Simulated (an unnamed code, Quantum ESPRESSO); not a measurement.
# Band edges of 1T-NiTe2, 1 layer under strain, part 2 of 2

How do the band edges of 1T-NiTe2, 1 layer move against the vacuum when the sheet is stretched?

Quantum ESPRESSO 7.5; plane-wave DFT, PBE, GBRV ultrasoft pseudopotentials; geometry by the unnamed code with PAW datasets.

So far: Set-up; Geometry from the unnamed code.

## Step 3: Running the series

Under ESM bc1 levels count from the vacuum, or from the mean of the two vacuum levels where the sheet has a dipole, so band edges at unlike strains can be compared.

Level of this step: plane-wave DFT, PBE, GBRV ultrasoft pseudopotentials (Quantum ESPRESSO 7.5).

run.py reads:

```python
import json
import numpy as np
from ase import Atoms
from ase.calculators.espresso import Espresso, EspressoProfile

profile = EspressoProfile(command='mpirun -n 2 pw.x -nk 2', pseudo_dir='../pseudo')
pseudopotentials = {'Ni': 'ni_pbe_v1.4.uspp.F.UPF', 'Te': 'te_pbe_v1.uspp.F.UPF'}
system = {'ecutwfc': 40, 'ecutrho': 200, 'occupations': 'smearing', 'smearing': 'fd', 'degauss': 0.002}


def calculator(name, kpts, **extra):
    data = dict(control=dict(tprnfor=True, verbosity='high', disk_io='none'),
                system=system | extra,
                electrons=dict(conv_thr=1e-09, mixing_beta=0.4, mixing_mode='plain',
                               electron_maxstep=100))
    return Espresso(profile=profile, directory=name, pseudopotentials=pseudopotentials, kpts=kpts, input_data=data)


def centre(atoms):
    z = atoms.positions[:, 2]
    atoms.positions[:, 2] -= (z.max() + z.min()) / 2  # ESM wants the slab about z = 0
    return atoms

sheet = Atoms(
    ['Te', 'Ni', 'Te'],
    scaled_positions=[
        [0.6666666667, 0.3333333333, 0.4222356725],
        [0.0000000000, 0.0000000000, 0.5000000010],
        [0.3333333333, 0.6666666667, 0.5777643265]],
    cell=[
        [3.787837789690, 0.000000000000, 0.000000000000],
        [-1.893918894845, 3.280363751286, 0.000000000000],
        [0.000000000000, 0.000000000000, 17.503961661000]],
    pbc=True)

rows = []
for strain in [-0.03, -0.015, 0.0, 0.015, 0.03]:
    atoms = sheet.copy()
    atoms.set_cell(sheet.cell.array * [[1 + strain], [1 + strain], [1]], scale_atoms=True)
    atoms = centre(atoms)
    atoms.calc = calculator(f's{strain:+.3f}', (12, 12, 1), assume_isolated='esm', esm_bc='bc1', nbnd=19)
    energy = atoms.get_potential_energy()
    levels = np.array([atoms.calc.get_eigenvalues(kpt=i) for i in range(len(atoms.calc.get_ibz_k_points()))])
    top, bottom = levels[:, 14].max(), levels[:, 15].min()
    direct = (levels[:, 15] - levels[:, 14]).min()
    rows.append([strain, energy, top, bottom, direct])
    print(f'strain {strain:+.3f}: E = {energy:.5f} eV, valence top {top:.3f}, conduction bottom {bottom:.3f}, '
          f'gap {bottom - top:.3f}, least direct gap {direct:.3f} eV')

x, energy, top, bottom, direct = np.array(rows).T
area = np.linalg.norm(np.cross(*sheet.cell[:2]))
stiffness = np.polyfit(x, energy, 2)[0] / area * 16.0218  # C11 + C12, heights clamped
print(f'valence and conduction edges move by {np.polyfit(x, top, 1)[0]:.2f} and {np.polyfit(x, bottom, 1)[0]:.2f} eV per unit biaxial strain')
print(f'C11 + C12 with clamped heights: {stiffness:.1f} N/m')
json.dump(dict(rows=rows, stiffness=stiffness), open('result.json', 'w'))
```

Command:

```
> OMP_NUM_THREADS=1 python run.py
```

Log:

```text
strain -0.030: E = -5391.81869 eV, valence top -3.811, conduction bottom -4.600, gap -0.789, least direct gap 0.575 eV
strain -0.015: E = -5391.89642 eV, valence top -3.952, conduction bottom -4.568, gap -0.617, least direct gap 0.591 eV
strain +0.000: E = -5391.93194 eV, valence top -4.103, conduction bottom -4.553, gap -0.450, least direct gap 0.611 eV
strain +0.015: E = -5391.92739 eV, valence top -4.237, conduction bottom -4.540, gap -0.303, least direct gap 0.628 eV
strain +0.030: E = -5391.89040 eV, valence top -4.344, conduction bottom -4.521, gap -0.178, least direct gap 0.536 eV
valence and conduction edges move by -9.01 and 1.24 eV per unit biaxial strain
C11 + C12 with clamped heights: 110.3 N/m
```

The input that ASE wrote for the first run, and its log:

```
&CONTROL
   verbosity        = 'high'
   tprnfor          = .true.
   disk_io          = 'none'
   pseudo_dir       = '../pseudo'
/
&SYSTEM
   nbnd             = 19
   ecutwfc          = 40
   ecutrho          = 200
   occupations      = 'smearing'
   degauss          = 0.002
   smearing         = 'fd'
   assume_isolated  = 'esm'
   esm_bc           = 'bc1'
   ntyp             = 2
   nat              = 3
   ibrav            = 0
/
&ELECTRONS
   electron_maxstep = 100
   conv_thr         = 1e-09
   mixing_mode      = 'plain'
   mixing_beta      = 0.4
/
&IONS
/
&CELL
/
&FCP
/
&RISM
/
ATOMIC_SPECIES
Te 127.6 te_pbe_v1.uspp.F.UPF
Ni 58.6934 ni_pbe_v1.4.uspp.F.UPF

K_POINTS automatic
12 12 1  0 0 0

CELL_PARAMETERS angstrom
3.67420265599930 0.00000000000000 0.00000000000000
-1.83710132799965 3.18195283874742 0.00000000000000
0.00000000000000 0.00000000000000 17.50396166100000

ATOMIC_POSITIONS angstrom
Te 1.8371013282 1.0606509461 -1.3611837984  
Ni 0.0000000000 0.0000000000 0.0000000263  
Te -0.0000000002 2.1213018926 1.3611837984
```

```text
Program PWSCF v.7.5 starts
[citation notice left out]

     Parallel version (MPI & OpenMP), running on       2 processor cores
     Number of MPI processes:                 2
     Threads/MPI process:                     1

     MPI processes distributed on     1 nodes
[... 1 line left out ...]

Warning: card &CELL ignored
Warning: card &FCP ignored
Warning: card &RISM ignored

     Current dimensions of program PWSCF are:
     Max number of different atomic species (ntypx) = 10
     Max number of k-points (npk) =  40000
     Max angular momentum in pseudopotentials (lmaxx) =  4
     Message from routine setup:
     using ibrav=0 with symmetry is DISCOURAGED, use correct ibrav instead

     K-points division:     npool     =       2
     Subspace diagonalization in iterative solution of the eigenvalue problem:
     a serial algorithm will be used

     G-vector sticks info
     --------------------
     sticks:   dense  smooth     PW     G-vecs:    dense   smooth      PW
     Sum         673     517    163                66053    47005    7807

     Using Slab Decomposition

     bravais-lattice index     =            0
     lattice parameter (alat)  =       6.9432  a.u.
     unit-cell volume          =    1380.9877 (a.u.)^3
     number of atoms/cell      =            3
     number of atomic types    =            2
     number of electrons       =        30.00
     number of Kohn-Sham states=           19
     kinetic-energy cutoff     =      40.0000  Ry
     charge density cutoff     =     200.0000  Ry
     scf convergence threshold =      1.0E-09
     mixing beta               =       0.4000
     number of iterations used =            8  plain     mixing
     Exchange-correlation=  SLA  PW   PBX  PBC
                           (   1   4   3   4   0   0   0)

     Effective Screening Medium Method
     =================================
     Boundary Conditions: Vacuum-Slab-Vacuum
     total charge in unit cell        =   0.0000
     grid points for fit at edges     =        4

[... 10 lines left out ...]
     PseudoPot. # 1 for Te read from file:
     ../pseudo/te_pbe_v1.uspp.F.UPF
     Pseudo is Ultrasoft + core correction, Zval =  6.0
     Generated by new atomic code, or converted to UPF format
     Using radial grid of  891 points,  5 beta functions with:
                l(1) =   0
                l(2) =   0
                l(3) =   1
                l(4) =   1
                l(5) =   2
     Q(r) pseudized with  6 coefficients,  rinner =    1.800   1.800   1.800
                                                       1.800   1.800

     PseudoPot. # 2 for Ni read from file:
     ../pseudo/ni_pbe_v1.4.uspp.F.UPF
     Pseudo is Ultrasoft + core correction, Zval = 18.0
     Generated by new atomic code, or converted to UPF format
     Using radial grid of  865 points,  6 beta functions with:
                l(1) =   0
                l(2) =   0
[... 812 lines left out ...]

          k = 0.0000 0.0000 0.0000 (  5809 PWs)   bands (ev):

  -108.3937 -68.8215 -68.7908 -68.7908 -18.2366 -16.1461  -9.6595  -8.2549
    -8.2549  -7.0328  -7.0328  -6.3789  -5.4097  -3.8108  -3.8108  -2.5766
    -2.5766  -0.8730  -0.3862

     occupation numbers
     1.0000   1.0000   1.0000   1.0000   1.0000   1.0000   1.0000   1.0000
     1.0000   1.0000   1.0000   1.0000   1.0000   0.0000   0.0000   0.0000
     0.0000   0.0000   0.0000

[... 144 lines left out ...]

     the Fermi energy is    -4.4330 ev

!    total energy              =    -396.29139922 Ry
     estimated scf accuracy    <          2.8E-10 Ry
     smearing contrib. (-TS)   =      -0.00043620 Ry
     internal energy E=F+TS    =    -396.29096302 Ry

     The total energy is F=E-TS. E is the sum of the following terms:
     one-electron contribution =     291.16796076 Ry
     hartree contribution      =    -148.32448216 Ry
     xc contribution           =     -64.55287599 Ry
     ewald contribution        =    -474.58156564 Ry

     convergence has been achieved in  43 iterations

     negative rho (up, down):  7.054E-04 0.000E+00

     Forces acting on atoms (cartesian axes, Ry/au):

     atom    1 type  1   force =    -0.00000000   -0.00000000   -0.03204078
     atom    2 type  2   force =     0.00000000    0.00000000    0.00000000
     atom    3 type  1   force =    -0.00000000   -0.00000000    0.03204078
     The non-local contrib.  to forces
     atom    1 type  1   force =     0.00000000    0.00000000   -0.13321127
     atom    2 type  2   force =     0.00000000    0.00000000    0.00000000
     atom    3 type  1   force =    -0.00000000    0.00000000    0.13321127
     The ionic contribution  to forces
     atom    1 type  1   force =    -0.00000000    0.00000000  -37.87263046
     atom    2 type  2   force =     0.00000000   -0.00000000    0.00000047
     atom    3 type  1   force =     0.00000000   -0.00000000   37.87262999
     The local contribution  to forces
     atom    1 type  1   force =    -0.00000000    0.00000000   37.99896296
     atom    2 type  2   force =     0.00000000    0.00000000   -0.00001593
     atom    3 type  1   force =     0.00000000   -0.00000000  -37.99895652
     The core correction contribution to forces
     atom    1 type  1   force =     0.00000000   -0.00000000   -0.02518434
     atom    2 type  2   force =    -0.00000000    0.00000000   -0.00000006
     atom    3 type  1   force =    -0.00000000    0.00000000    0.02518434
     The Hubbard contrib.    to forces
     atom    1 type  1   force =     0.00000000    0.00000000    0.00000000
     atom    2 type  2   force =     0.00000000    0.00000000    0.00000000
     atom    3 type  1   force =     0.00000000    0.00000000    0.00000000
     The SCF correction term to forces
     atom    1 type  1   force =    -0.00000000   -0.00000000    0.00002531
     atom    2 type  2   force =     0.00000000    0.00000000    0.00000000
     atom    3 type  1   force =     0.00000000    0.00000000   -0.00002531

     Total force =     0.045313     Total SCF correction =     0.000036
     Message from routine punch:
     Nothing written, as per user request (disk_io='none')

[... 1 line left out ...]

[... 1 line left out ...]

[... 1 line left out ...]

[... 3 lines left out ...]

[... 1 line left out ...]

[... 2 lines left out ...]

[... 1 line left out ...]

[... 1 line left out ...]

=------------------------------------------------------------------------------=
   JOB DONE.
=------------------------------------------------------------------------------=
```

This step gave:

* biaxial stiffness: 110.3 N/m

Table of band edge from the vacuum level by biaxial strain:

| biaxial strain (%) | valence top (eV) | conduction bottom (eV) |
| --- | --- | --- |
| -3.00 | -3.81 | -4.60 |
| -1.50 | -3.95 | -4.57 |
| 0.00 | -4.10 | -4.55 |
| 1.50 | -4.24 | -4.54 |
| 3.00 | -4.34 | -4.52 |

The gap by biaxial strain:

| biaxial strain (%) | on the mesh (eV) | least direct (eV) |
| --- | --- | --- |
| -3.00 | -0.789 | 0.575 |
| -1.50 | -0.617 | 0.591 |
| 0.00 | -0.450 | 0.611 |
| 1.50 | -0.303 | 0.628 |
| 3.00 | -0.178 | 0.536 |

Table of energy over the lowest by biaxial strain:

| biaxial strain (%) | energy over the lowest (meV) |
| --- | --- |
| -3.00 | 113 |
| -1.50 | 35.5 |
| 0.00 | 0 |
| 1.50 | 4.55 |
| 3.00 | 41.5 |

## Step 4: Running the series: PBEsol, GBRV ultrasoft

Level of this step: plane-wave DFT, PBEsol, GBRV ultrasoft pseudopotentials (Quantum ESPRESSO 7.5).

run.py, as its differences from the input of step 3:

```diff
@@ -6,3 +6,3 @@
 profile = EspressoProfile(command='mpirun -n 2 pw.x -nk 2', pseudo_dir='../pseudo')
-pseudopotentials = {'Ni': 'ni_pbe_v1.4.uspp.F.UPF', 'Te': 'te_pbe_v1.uspp.F.UPF'}
+pseudopotentials = {'Ni': 'ni_pbesol_v1.4.uspp.F.UPF', 'Te': 'te_pbesol_v1.uspp.F.UPF'}
 system = {'ecutwfc': 40, 'ecutrho': 200, 'occupations': 'smearing', 'smearing': 'fd', 'degauss': 0.002}
```

Command:

```
> OMP_NUM_THREADS=1 python run.py
```

Log:

```text
strain -0.030: E = -5387.47194 eV, valence top -3.877, conduction bottom -4.682, gap -0.806, least direct gap 0.558 eV
strain -0.015: E = -5387.49385 eV, valence top -4.013, conduction bottom -4.647, gap -0.634, least direct gap 0.573 eV
strain +0.000: E = -5387.47638 eV, valence top -4.160, conduction bottom -4.629, gap -0.469, least direct gap 0.593 eV
strain +0.015: E = -5387.42089 eV, valence top -4.294, conduction bottom -4.614, gap -0.320, least direct gap 0.610 eV
strain +0.030: E = -5387.33449 eV, valence top -4.400, conduction bottom -4.594, gap -0.194, least direct gap 0.516 eV
valence and conduction edges move by -8.86 and 1.40 eV per unit biaxial strain
C11 + C12 with clamped heights: 104.2 N/m
```

This step gave:

```
biaxial stiffness : 104.2 N/m
```

The band edge from the vacuum level by biaxial strain:

| biaxial strain (%) | valence top (eV) | conduction bottom (eV) |
| --- | --- | --- |
| -3.00 | -3.88 | -4.68 |
| -1.50 | -4.01 | -4.65 |
| 0.00 | -4.16 | -4.63 |
| 1.50 | -4.29 | -4.61 |
| 3.00 | -4.40 | -4.59 |

Gap against biaxial strain:

| biaxial strain (%) | on the mesh (eV) | least direct (eV) |
| --- | --- | --- |
| -3.00 | -0.806 | 0.558 |
| -1.50 | -0.634 | 0.573 |
| 0.00 | -0.469 | 0.593 |
| 1.50 | -0.320 | 0.610 |
| 3.00 | -0.194 | 0.516 |

The energy over the lowest by biaxial strain:

| biaxial strain (%) | energy over the lowest (meV) |
| --- | --- |
| -3.00 | 21.9 |
| -1.50 | 0 |
| 0.00 | 17.5 |
| 1.50 | 73.0 |
| 3.00 | 159 |

## Step 5: The script, with ecutwfc = 10

Another try, with an input changed as a hurried user might.

Level of this step: plane-wave DFT, PBE, GBRV ultrasoft pseudopotentials (Quantum ESPRESSO 7.5).

run.py, as its differences from the input of step 3:

```diff
@@ -7,3 +7,3 @@
 pseudopotentials = {'Ni': 'ni_pbe_v1.4.uspp.F.UPF', 'Te': 'te_pbe_v1.uspp.F.UPF'}
-system = {'ecutwfc': 40, 'ecutrho': 200, 'occupations': 'smearing', 'smearing': 'fd', 'degauss': 0.002}
+system = {'ecutwfc': 10, 'ecutrho': 200, 'occupations': 'smearing', 'smearing': 'fd', 'degauss': 0.002}
 
@@ -14,3 +14,3 @@
                 electrons=dict(conv_thr=1e-09, mixing_beta=0.4, mixing_mode='plain',
-                               electron_maxstep=100))
+                               electron_maxstep=60))
     return Espresso(profile=profile, directory=name, pseudopotentials=pseudopotentials, kpts=kpts, input_data=data)
@@ -36,3 +36,3 @@
 rows = []
-for strain in [-0.03, -0.015, 0.0, 0.015, 0.03]:
+for strain in [-0.03, -0.015, 0.0]:
     atoms = sheet.copy()
```

Command:

```
> OMP_NUM_THREADS=1 python run.py
```

Log:

```text
strain -0.030: E = -4572.89513 eV, valence top -6.596, conduction bottom -6.954, gap -0.358, least direct gap 0.424 eV
strain -0.015: E = -4572.39917 eV, valence top -7.004, conduction bottom -6.534, gap 0.470, least direct gap 0.789 eV
strain +0.000: E = -4570.87374 eV, valence top -7.244, conduction bottom -6.554, gap 0.690, least direct gap 1.197 eV
valence and conduction edges move by -21.60 and 13.32 eV per unit biaxial strain
C11 + C12 with clamped heights: 2949.8 N/m
```

The run finished, but its numbers are not taken as the system's. The fault: a cutoff far too low.

Beside the run it was changed from:

| quantity | this run | unchanged run | difference |
| --- | --- | --- | --- |
| biaxial stiffness (N/m) | 2950 | 110.3 | 2840 |
| SCF iterations | 61 | 171 |  |

The changed run covers the first three points of the series alone, which enters its fits.

The physical values in this table move by up to 2.6e+03 %.

## Step 6: A check by hand

Under equal strain ε in the plane, E = A (C11 + C12) ε². From the points at ±1.5 %: d²E/dε² = (35.52 + 4.55 − 2 × 0.00) meV / 0.015² = 178 eV, and 178/(2 × 12.425 Å²) × 16.02 = 115 N/m.

## Step 7: Outcome

| Property | Result |
| --- | --- |
| C11 + C12, heights clamped, PBE, GBRV ultrasoft | 110 N/m |
| C11 + C12, heights clamped, PBEsol, GBRV ultrasoft | 104 N/m |

The sheet's biaxial stiffness comes to 110 N/m (PBE, GBRV ultrasoft). The bands overlap at every strain: the sheet is a metal, and edges by band count are no gaps. Heights are clamped under strain, which makes a sheet with several atomic planes too stiff. Zero strain is the PBE cell; under PBE the energy is lowest near +0.7 %, so its stiffness is taken away from its own minimum. Zero strain is the PBE cell; under PBEsol the energy is lowest near -1.4 %, so its stiffness is taken away from its own minimum. Semilocal gaps are too small. Spin-orbit coupling is left out; depending on the atoms that carry the levels of interest, it can split and shift them by tens to hundreds of meV.

[Logs are printed without paths, hosts, clocks, repeated set-up lines and the standing remarks that a program may print on its own settings, such as how far it seeks lower states.]

[Hosts, paths, dates, database ids (printed as entryN), source tags and the programs' standing remarks are cut or masked in the printed files.]

[Maps of the electrostatic potential energy from the unnamed code leave out the sawtooth potential of an applied field or a dipole correction, so their vacuum need not be flat; planar profiles and work functions include it.]
